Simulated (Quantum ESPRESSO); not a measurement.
# Dipole at the next field: 2H-TaS2, 1 layer

**Set-up.** Quantum ESPRESSO 7.5, PBE, GBRV ultrasoft; sawtooth field along the normal with dipole correction, ions clamped, threshold 1e-9 Ry; cell area 9.666 Å².

```tsv
field (V/Å)	dipole (e Å a cell)
0	−0.00002
0.1	0.02725
0.2	0.05438
```

To predict: What is the dipole at 0.3 V/Å, and what electrostatic thickness 4πα/A follows from the rows?

By hand: The slope is (0.05438 − (−0.00002))/0.2 = 0.2720 e Å²/V, so 4πα/A = 180.95 × 0.2720/9.666 = 5.09 Å. Linear response gives p = −0.00002 + 0.2720 × (0.3) = 0.08158 e Å; a parabola through the three rows gives 0.08137.

What the calculation gave: p = 0.08161 e Å. The line misses by 0.0 % of the induced dipole and the parabola by 0.3 %. The response is linear over this range.

**Limits.** Electrons alone respond; local and semilocal functionals tend to overscreen.

Wall times in the study that this comes from, which may hold more runs than are used here (Quantum ESPRESSO's pw.x, SCF, PBE, TaS2, 3 atoms, k-mesh 12×12×1, cutoff 40 Ry): 4 runs, 34 to 44 s each, on 4 MPI ranks of Intel Xeon Platinum 8259CL at 2.50GHz (Skylake/Cascade Lake), shared host.

[Logs are printed without paths, hosts, clocks, repeated set-up lines and the standing remarks that a program may print on its own settings, such as how far it seeks lower states.]
